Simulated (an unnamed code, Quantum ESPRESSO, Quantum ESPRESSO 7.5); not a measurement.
## Charging honeycomb GaN, 2 layers, AB stacking

How does the Fermi level of honeycomb GaN, 2 layers, AB stacking move as charge is added against a counter-electrode?

Method: plane-wave DFT, LDA, GBRV ultrasoft pseudopotentials (geometry by the unnamed code with PAW datasets; geometry under PBE-D3(BJ)), in Quantum ESPRESSO 7.5.

## (1) Starting point

The cell holds 4 atoms: 2 N and 2 Ga. Cell: a = 3.210 Å, b = 3.210 Å, c = 19.300 Å, α = 90.0°, β = 90.0°, γ = 120.0°. It derives from GaN. Vacuum lies along c.

Structure file:

```cif
data_structure
_symmetry_space_group_name_H-M 'P 1'
_symmetry_Int_Tables_number 1
_cell_length_a 3.2100
_cell_length_b 3.2100
_cell_length_c 19.3000
_cell_angle_alpha 90.000
_cell_angle_beta 90.000
_cell_angle_gamma 120.000
_cell_volume 172.23
loop_
_atom_site_label
_atom_site_type_symbol
_atom_site_fract_x
_atom_site_fract_y
_atom_site_fract_z
_atom_site_occupancy
N1 N 0.66667 0.33333 0.41451 1
Ga2 Ga 0.33333 0.66667 0.41451 1
N3 N 0.00000 0.00000 0.58549 1
Ga4 Ga 0.66667 0.33333 0.58549 1
```

This sheet is a model structure: its symmetry is held, and its stability is not tested here.

## (2) Relaxation with the unnamed code

A relaxation in the unnamed code fixes the structure of this slab for the runs on it.

input.yaml reads:

```yaml
crystal:
  lattice:
    - [3.21, 0.0, 0.0]
    - [-1.605, 2.7799415461, 0.0]
    - [0.0, 0.0, 19.3]
  atoms:
    - { symbol: "N", position: [0.6666666667, 0.3333333333, 0.414507772] }
    - { symbol: Ga, position: [0.3333333333, 0.6666666667, 0.414507772] }
    - { symbol: "N", position: [0.0, 0.0, 0.585492228] }
    - { symbol: Ga, position: [0.6666666667, 0.3333333333, 0.585492228] }
kpoints:
  mp_grid: { grid: [12, 12, 1] }
hamiltonian:
  xc: pbe
  dispersion: d3bj
scf:
  occupations: { method: fermi_dirac, width: 0.05 }
  convergence: { dr2_threshold: 1.0e-08 }
efield:
  axis: 3
  dipole_correction: true
  ramp_position: 0.97
  ramp_width: 0.04
relax:
  f_tol: 0.01
  cell: { fix: [c, alpha, beta] }
output:
  write_potential: true
  write_density: true
  volumetric_format: npy
```

The run is started by

```
> dft run input.yaml --threads 4 --pin off --max-ram 8192MiB --backend cpu --events-out ev --progress --plain --runs-dir out
```

Numbers of over 12 decimals in the logs are rounded to 6 here.

The log of the run:

```text
Warning: relax.cell: scf.convergence.dr2_threshold = 1e-8 eV is looser than the 4e-10 eV advised for a relaxation that steers and ends on the stress (1e-10 eV for each atom of the cell: 4). What an SCF threshold leaves in a stress goes as its square root, and in the free energy as the threshold itself, and one threshold admits the most on a small cell: [figures from the program's tests cut] Set scf.convergence.dr2_threshold to 4e-10 eV or tighter. The threshold is an SCF's pass mark: one that does not reach it within its budget of iterations ends unconverged, or closes short of it on a stop that the run arms, and scf.convergence.dr2_threshold's page says what that costs each kind of run
Engine: dft, aarch64-unknown-linux-gnu
Pseudopotentials: kind: paw
Pseudopotential: N, paw, valence charge 5, recommended cutoff 420 eV (normal), N.paw
Pseudopotential: Ga, paw, valence charge 13, recommended cutoff 420 eV (normal), Ga.paw
Functional definition: PBE
  parameter kappa = 0.804
  parameter beta = 0.066725
  exchange = pbe_x(kappa = kappa, mu = beta*pi^2/3)
  correlation = pbe_c(beta = beta)
Crystal: 4 atoms, lattice volume = 172.226 Å³
Basis set: ecut = 420 eV, 3437 PW (Γ), exchange–correlation on 48×48×270 points (8 copies of the dense FFT grid, shifted against one another)
Bands: 22, of which v1, the nominal top of the filled ones, is band 18 counted from 1 (17 counted from 0)
Symmetry: 6 space group operations
Space group: P3m1 (ITA 156), of the structure as read, at distance tolerance 5.6e-5 Å
k-points: 19 of 144 (time reversal used)
Non-local potential: N, projectors of the file, l = 0: 2, l = 1: 2, l = 2: 1
Non-local potential: Ga, projectors of the file, l = 0: 2, l = 1: 2, l = 2: 3, l = 3: 1
PAW form: soft (Blöchl's): semilocal exchange-correlation on the pseudo side does not see the compensation charge
PAW one-centre angular grid: N, 110 points (default); XC on 64 Gauss nodes
PAW one-centre angular grid: Ga, 590 points (default); XC on 64 Gauss nodes
Initial density: superposition of atomic densities (neutral atoms: chi_scale 0, normalization atom), corrected by the library's trained network
Initial wavefunctions: pseudopotential atomic-orbital guess
Functional: x = pbe(κ = 0.804, μ = 0.219515), c = pbe(β = 0.066725)
SCF iter   1: F=—  HF=-8334.999492 eV  |F-HF|=—  |Δ(HF+E_count)|=         —  Δρ=2.53e-3  dr2=3.06e-2  ethr=1.77e-3  p=-0.008 e·Å  D=-7.93e-3 V/Å  ΔV_dip=0.15 eV  dr2_dipole=3.79e-4  V_vac-E_F(+/−)=3.94/3.79 eV  ⟨swp⟩=6.3  Hψ=1920  notcnv=0
efield: sawtooth ramp at fractional position 0.9700 (set: `efield.ramp_position`, or a place that a band, a saddle search or an elastic batch's reference lends), width 0.0400; the density the first Hamiltonian is built on has a dipole p = -0.008 e·Å; the dipole correction subtracts the counter field D = -7.93e-3 V/Å, which shifts the + side's vacuum level by +0.15 eV against the − side's; the planar-averaged density in the ramp window peaks in size at 5.2e-5 e/Å³
preconditioner: auto → none  [insulator: Δε(μ)=1.762 eV  Ē_g=14.971 eV  σ=0.050 eV  W_gap=1.00  n_scr=12 (ndim 8)  ℏωp=17.0 eV  f_vac=0.639  D(μ)=0.00/eV (n_scr^D=0)  ε∞_Penn≈2.3]
SCF iter   2: F=—  HF=-8334.995914 eV  |F-HF|=—  |Δ(HF+E_count)|=   3.58e-3  Δρ=1.98e-3  dr2=1.51e-2  ethr=8.51e-5  p=-0.021 e·Å  D=-2.20e-2 V/Å  ΔV_dip=0.43 eV  dr2_dipole=2.90e-4  V_vac-E_F(+/−)=4.50/4.08 eV  ⟨swp⟩=2.8  Hψ=1011  notcnv=0
SCF iter   3: F=—  HF=-8334.992330 eV  |F-HF|=—  |Δ(HF+E_count)|=   3.58e-3  Δρ=5.66e-4  dr2=4.54e-4  ethr=4.19e-5  p=-0.014 e·Å  D=-1.49e-2 V/Å  ΔV_dip=0.29 eV  dr2_dipole=1.64e-5  V_vac-E_F(+/−)=4.33/4.04 eV  ⟨swp⟩=2.2  Hψ=620  notcnv=0
SCF iter   4: F=—  HF=-8334.992733 eV  |F-HF|=—  |Δ(HF+E_count)|=   4.03e-4  Δρ=3.02e-4  dr2=4.47e-4  ethr=1.26e-6  p=-0.019 e·Å  D=-2.03e-2 V/Å  ΔV_dip=0.39 eV  dr2_dipole=9.97e-5  V_vac-E_F(+/−)=4.43/4.04 eV  ⟨swp⟩=2.1  Hψ=771  notcnv=0
SCF iter   5: F=—  HF=-8334.992629 eV  |F-HF|=—  |Δ(HF+E_count)|=   1.04e-4  Δρ=6.36e-5  dr2=6.83e-6  ethr=1.24e-6  p=-0.016 e·Å  D=-1.68e-2 V/Å  ΔV_dip=0.32 eV  dr2_dipole=4.81e-7  V_vac-E_F(+/−)=4.42/4.10 eV  ⟨swp⟩=2.0  Hψ=537  notcnv=0
SCF iter   6: F=—  HF=-8334.992629 eV  |F-HF|=—  |Δ(HF+E_count)|=   7.34e-7  Δρ=3.80e-5  dr2=3.45e-6  ethr=1.90e-8  p=-0.016 e·Å  D=-1.71e-2 V/Å  ΔV_dip=0.33 eV  dr2_dipole=1.26e-7  V_vac-E_F(+/−)=4.43/4.09 eV  ⟨swp⟩=2.0  Hψ=746  notcnv=0
SCF iter   7: F=—  HF=-8334.992629 eV  |F-HF|=—  |Δ(HF+E_count)|=   5.96e-7  Δρ=9.63e-6  dr2=1.71e-7  ethr=9.59e-9  p=-0.016 e·Å  D=-1.70e-2 V/Å  ΔV_dip=0.33 eV  dr2_dipole=3.42e-10  V_vac-E_F(+/−)=4.43/4.10 eV  ⟨swp⟩=2.4  Hψ=733  notcnv=0
SCF iter   8: F=-8334.992629 eV  HF=-8334.992629 eV  |F-HF|=7.75e-9  |Δ(HF+E_count)|=   1.87e-7  Δρ=2.38e-6  dr2=7.04e-9  ethr=2.78e-11  p=-0.016 e·Å  D=-1.70e-2 V/Å  ΔV_dip=0.33 eV  dr2_dipole=7.08e-11  V_vac-E_F(+/−)=4.43/4.10 eV  ⟨swp⟩=7.1  Hψ=3004  notcnv=0
SCF 1 converged in 8 iterations: F = -8334.992629 eV  dr2 = 7.04e-9
  greatest PAW one-centre occupation: 0.996 electrons in one spin orbital (limit 2), on the Ga atom at site 1 (counted from 0), in its partial waves of l = 2
relax step   1: F+E_penalty+E_count = -8334.99262941 eV  Δ(F+E_penalty+E_count) = +0.000e0 eV  max|allowed force component| = 1.429e-1 eV/Å  Δτ_max = 0.0000 Å  P = -0.143 GPa  Ω = 172.226 Å³  fix = [c, alpha, beta]  reactions: c -0.271 GPa  (8 SCF iters, accepted)
Crystal: 4 atoms, lattice volume = 172.154 Å³
Initial density: handed on by an earlier stage of this run
Initial wavefunctions: those handed on with the density
iter 1 solved again at ethr=1.31e-3 eV; its pass at ethr=3.10e-3 eV (dr2=4.72e-1 eV) is discarded
SCF iter   1: F=—  HF=-8335.104626 eV  |F-HF|=—  |Δ(HF+E_count)|=         —  Δρ=1.73e-2  dr2=4.77e-1  ethr=1.31e-3  p=-0.016 e·Å  D=-1.70e-2 V/Å  ΔV_dip=0.33 eV  dr2_dipole=2.88e-3  V_vac-E_F(+/−)=4.45/4.12 eV  ⟨swp⟩=1.0  Hψ=2483  notcnv=0
efield: sawtooth ramp at fractional position 0.9700 (set: `efield.ramp_position`, or a place that a band, a saddle search or an elastic batch's reference lends), width 0.0400; the density the first Hamiltonian is built on has a dipole p = -0.016 e·Å; the dipole correction subtracts the counter field D = -1.70e-2 V/Å, which shifts the + side's vacuum level by +0.33 eV against the − side's; the planar-averaged density in the ramp window peaks in size at 1.0e-5 e/Å³
preconditioner: auto → none  [insulator: Δε(μ)=1.905 eV  Ē_g=15.329 eV  σ=0.050 eV  W_gap=1.00  n_scr=12 (ndim 8)  ℏωp=17.0 eV  f_vac=0.665  D(μ)=0.00/eV (n_scr^D=0)  ε∞_Penn≈2.2]
[...]
SCF 3 converged in 9 iterations: F = -8335.005517 eV  dr2 = 5.85e-9
relax step   3: F+E_penalty+E_count = -8335.00551666 eV  Δ(F+E_penalty+E_count) = -4.112e-3 eV  max|allowed force component| = 2.319e-2 eV/Å  Δτ_max = 0.0931 Å  P = +0.008 GPa  Ω = 172.215 Å³  energy of the carried Pulay correction = +8.843e-6 eV  fix = [c, alpha, beta]  reactions: c -0.093 GPa  (9 SCF iters, accepted)
[...]
relax step   4: F+E_penalty+E_count = -8335.00624183 eV  Δ(F+E_penalty+E_count) = -7.252e-4 eV  max|allowed force component| = 4.168e-3 eV/Å  Δτ_max = 0.0225 Å  P = +0.055 GPa  Ω = 172.216 Å³  energy of the carried Pulay correction = +8.060e-6 eV  fix = [c, alpha, beta]  reactions: c -0.030 GPa  (8 SCF iters, accepted)
[...]
relax step   5: F+E_penalty+E_count = -8335.00476794 eV  Δ(F+E_penalty+E_count) = +1.474e-3 eV  max|allowed force component| = 1.835e-2 eV/Å  Δτ_max = 0.0022 Å  P = -0.278 GPa  Ω = 173.057 Å³  energy of the carried Pulay correction = -6.577e-4 eV  fix = [c, alpha, beta]  (7 SCF iters, rejected (line search))
[...]
relax step   6: F+E_penalty+E_count = -8335.00619552 eV  Δ(F+E_penalty+E_count) = +4.631e-5 eV  max|allowed force component| = 1.498e-3 eV/Å  Δτ_max = 0.0047 Å  P = -0.005 GPa  Ω = 172.391 Å³  energy of the carried Pulay correction = -1.312e-4 eV  fix = [c, alpha, beta]  reactions: c -0.021 GPa  (7 SCF iters, accepted)
Initial wavefunctions: pseudopotential atomic-orbital guess (no wavefunctions were taken with the density)
iter 1 solved again at ethr=3.67e-8 eV; its pass at ethr=3.10e-3 eV (dr2=1.32e-5 eV) is discarded
SCF iter   1: F=—  HF=-8335.006092 eV  |F-HF|=—  |Δ(HF+E_count)|=         —  Δρ=3.48e-5  dr2=5.58e-8  ethr=3.67e-8  p=-0.031 e·Å  D=-3.23e-2 V/Å  ΔV_dip=0.62 eV  dr2_dipole=3.13e-10  V_vac-E_F(+/−)=4.60/3.98 eV  ⟨swp⟩=4.3  Hψ=3613  notcnv=0
efield: sawtooth ramp at fractional position 0.9700 (set: `efield.ramp_position`, or a place that a band, a saddle search or an elastic batch's reference lends), width 0.0400; the density the first Hamiltonian is built on has a dipole p = -0.031 e·Å; the dipole correction subtracts the counter field D = -3.23e-2 V/Å, which shifts the + side's vacuum level by +0.62 eV against the − side's; the planar-averaged density in the ramp window peaks in size at 1.2e-5 e/Å³
preconditioner: auto → none  [insulator: Δε(μ)=1.683 eV  Ē_g=15.087 eV  σ=0.050 eV  W_gap=1.00  n_scr=12 (ndim 8)  ℏωp=17.0 eV  f_vac=0.651  D(μ)=0.00/eV (n_scr^D=0)  ε∞_Penn≈2.3]
SCF iter   2: F=—  HF=-8335.006221 eV  |F-HF|=—  |Δ(HF+E_count)|=   1.29e-4  Δρ=1.75e-5  dr2=1.89e-8  ethr=1.55e-10  p=-0.031 e·Å  D=-3.23e-2 V/Å  ΔV_dip=0.62 eV  dr2_dipole=3.26e-10  V_vac-E_F(+/−)=4.60/3.98 eV  ⟨swp⟩=2.8  Hψ=816  notcnv=0
iter 3 met the thresholds in force, and the SCF goes on: an eigenvalue changes by 38.30 meV, over its tolerance of 3.16 meV (output.eigenvalues, Limitations)
SCF iter   3: F=-8335.006342 eV  HF=-8335.006316 eV  |F-HF|=2.61e-5  |Δ(HF+E_count)|=   9.48e-5  Δρ=7.09e-6  dr2=4.94e-9  ethr=2.78e-11  p=-0.031 e·Å  D=-3.23e-2 V/Å  ΔV_dip=0.62 eV  dr2_dipole=4.59e-10  V_vac-E_F(+/−)=4.60/3.98 eV  ⟨swp⟩=13.6  Hψ=3514  notcnv=0
SCF iter   4: F=-8335.006342 eV  HF=-8335.006341 eV  |F-HF|=9.76e-7  |Δ(HF+E_count)|=   2.51e-5  Δρ=8.29e-7  dr2=1.59e-9  ethr=1.37e-11  p=-0.031 e·Å  D=-3.23e-2 V/Å  ΔV_dip=0.62 eV  dr2_dipole=2.67e-10  V_vac-E_F(+/−)=4.60/3.98 eV  ⟨swp⟩=7.9  Hψ=3106  notcnv=0
SCF 7 converged in 4 iterations: F = -8335.006342 eV  dr2 = 1.59e-9
relax step   7: F+E_penalty+E_count = -8335.00634182 eV  Δ(F+E_penalty+E_count) = -1.463e-4 eV  max|allowed force component| = 1.495e-3 eV/Å  Δτ_max = 0.0000 Å  P = -0.005 GPa  Ω = 172.391 Å³  fix = [c, alpha, beta]  reactions: c -0.011 GPa  stress off target by 2.67e-3 GPa on what of the cell is left free  SCF on the basis re-selected at this cell (its energy is not comparable with the rows above)  (4 SCF iters)
basis re-selected at this cell: Δ(F+E_penalty+E_count) = -1.463e-4 eV, ΔP = -0.001 GPa vs the last step (what re-selecting the basis moved, of the pressure what is left beyond the Pulay correction that the steps carried, after the strain that the cell walked since its last selection, with what the two solves' SCF thresholds leave and, on support functions, any second-order correction that the steps lacked; it is no m [...]
WARN: The output density's exchange-correlation potential varies sharply where the density is thin. Do not read a vacuum level from v_tot or v_xc, or from such a field of the output density. On a cell that repeats whose density bears no net charge and no dipole along the vacuum's axis use v_es (v_loc + v_h of the components); under efield.dipole_correction with no amplitude use v_es + v_field, which holds any externa [...]
SCF converged after 4 iterations
an eigenvalue changed by more than its tolerance at an iteration that met the thresholds in force, so the SCF went on 1 time: the last check found none over its tolerance
Free energy (F): -8335.006342 eV
Harris-Foulkes:  -8335.006341 eV  (|F-HF|=9.76e-7)
Internal energy: -8335.006342 eV  (E = F + TS)
E sigma→0 (E₀):  -8335.006342 eV
Fermi energy:    -0.378641 eV
Dipole field:    D = -0.032286 V/Å  (p = -0.030758 e·Å, saw-weighted, corrected)
Work function:   Φ+ = 4.6029 eV   Φ− = 3.9798 eV
Levels:          The Fermi level and band energies are counted from a zero that moves with the ramp; work functions are not
--- Per-component energies (eV) ---
  E_band       = -401.886514
  E_kinetic    = 489.928510
  E_local      = -26086.163709  (includes V_loc(G=0)·N_el)
  E_nonlocal   = 946.130922
  E_hartree    = 12691.082363
  E_xc         = -255.850143
  E_vxc        = -265.551583  (∫ρ·V_xc dr)
  E_paw        = -4237.134820  (= ΣΔE_a)
  E_vpaw       = -868.619396  (= ΣTr[D̂ρ^β])
  E_aug_tail   = -0.000086  (compensation charges beyond the density's cutoff)
  E_efield     = 0.000497  (sawtooth field / dipole correction)
  E_vefield    = 0.222255  (∫n·V_field dr)
  E_ewald      = 8117.566347
  E_disp       = -0.566223  (pairwise vdW)
  E_smearing   = -0.000000  (= −TS)
  E_closure    = -0.000000  (closes the sum)
  Σ components = -8335.006342   (vs F -8335.006342, Δ=0.00e0)
--- Forces (eV/Å), atoms counted from 1 ---
  atom   1  N      0.00000000     0.00000000     0.00092162
  atom   2  Ga     0.00000000    -0.00000000     0.00150140
  atom   3  N      0.00000000     0.00000000    -0.00101960
  atom   4  Ga     0.00000000    -0.00000000    -0.00137651
  max |Σ_I F_I| component: 2.69e-5 eV/Å
--- Stress (GPa, compression-positive) ---
       -0.002671      -0.000000       0.000000
        0.000000      -0.002671      -0.000000
        0.000000      -0.000000      -0.010805
  P = ⅓ Tr σ = -0.0054 GPa (-0.054 kbar)
--- Band table (eV; the first three rows and the last of 19) ---
  k-point 0: bands = [... 14 lower, -2.0578, -2.0578, -1.5184, -1.5184, 0.4119, 1.7994, 3.2876, 3.8886]
  k-point 1: bands = [... 14 lower, -2.5935, -2.2012, -2.1061, -1.6591, 0.9147, 2.1853, 3.4424, 4.0468]
  k-point 2: bands = [... 14 lower, -3.3537, -2.5922, -2.5707, -2.0224, 1.7475, 2.8381, 3.8430, 4.4869]
  k-point 18: bands = [... 14 lower, -6.0063, -5.4910, -1.9065, -1.2710, 3.0680, 4.0770, 5.4869, 6.3018]
--- Relaxed structure (6 steps of the walk, 5 accepted, 1 SCFs on fresh bases) ---
  F+E_penalty+E_count = -8335.00634182 eV   max|allowed force component| = 1.495e-3 eV/Å   (the final SCF, on the basis selected at the relaxed cell)
  cell:  # Å, volume = 172.3913 Å³
    - [3.211542, 0.0, 0]
    - [-1.605771, 2.781277, 0]
    - [0, 0, 19.3]
  atoms:
    - { symbol: N, position: [0.666667, 0.333333, 0.420337] }
    - { symbol: Ga, position: [0.333333, 0.666667, 0.421016] }
    - { symbol: N, position: [-2.7150128450600998e-17, -1.8503717076008887e-17, 0.580276] }
    - { symbol: Ga, position: [0.666667, 0.333333, 0.578371] }
```

The job ended after 20 s (4 threads of Arm Neoverse N1, shared host; peak memory 0.45 GiB).

Step by step:

```
step  energy less that of the first step (eV)  largest force component (eV/Å)  pressure (GPa)  volume (Å³)
   1                                   0.0000                          0.1429           -0.14       172.23
   2                                  -0.0088                          0.0880            0.26       172.15
   3                                  -0.0129                          0.0232            0.01       172.21
   4                                  -0.0136                          0.0042            0.06       172.22
   5                                  -0.0121                          0.0184           -0.28       173.06
   6                                  -0.0136                          0.0015            0.00       172.39
  7*                                  -0.0137                          0.0015           -0.01       172.39
```

Relaxation steps marked * repeat the geometry before them on a plane-wave basis chosen anew for their cell, so energy and pressure can jump there. Relaxation step 5 was tried and not accepted.

Forces are held to the 6 operations that the run works with; a distortion that breaks them can't arise in this run.

```
cell as run  before  after  change
      a (Å)   3.210  3.212  +0.0 %
      b (Å)   3.210  3.212  +0.0 %
```

The atoms that moved most (Å, along periodic axes as changes of fractional coordinates times the final cell, across vacuum about the mean position):

```
atom     dx     dy      dz  length
 Ga4  0.000  0.000  -0.137   0.137
 Ga2  0.000  0.000   0.126   0.126
  N1  0.000  0.000   0.113   0.113
  N3  0.000  0.000  -0.101   0.101
```

Final coordinates:

```xyz
4
Lattice="3.2115 0.0000 0.0000 -1.6058 2.7813 0.0000 0.0000 0.0000 19.3000" Properties=species:S:1:pos:R:3
N     1.6058    0.9271    8.1125
Ga    0.0000    1.8542    8.1256
N     0.0000    0.0000   11.1993
Ga    1.6058    0.9271   11.1626
```

Numbers from this step:

```
free energy                                                      : -8335.0063 eV
Fermi energy                                                     : -0.3786 eV
gap by band count                                                : 1.683 eV
symmetry operations                                              : 6
dipole along the normal                                          : -0.03076 e·Å
vacuum level at the upper face over a Fermi level inside the gap : 4.603 eV
vacuum level at the lower face over a Fermi level inside the gap : 3.980 eV
```

(Part 1 of 5 ends here.)

[Logs are printed without paths, hosts, clocks, repeated set-up lines and the standing remarks that a program may print on its own settings, such as how far it seeks lower states.]

[Hosts, paths, dates, database ids (printed as entryN), source tags and the programs' standing remarks are cut or masked in the printed files.]

[Maps of the electrostatic potential energy from the unnamed code leave out the sawtooth potential of an applied field or a dipole correction, so their vacuum need not be flat; planar profiles and work functions include it.]
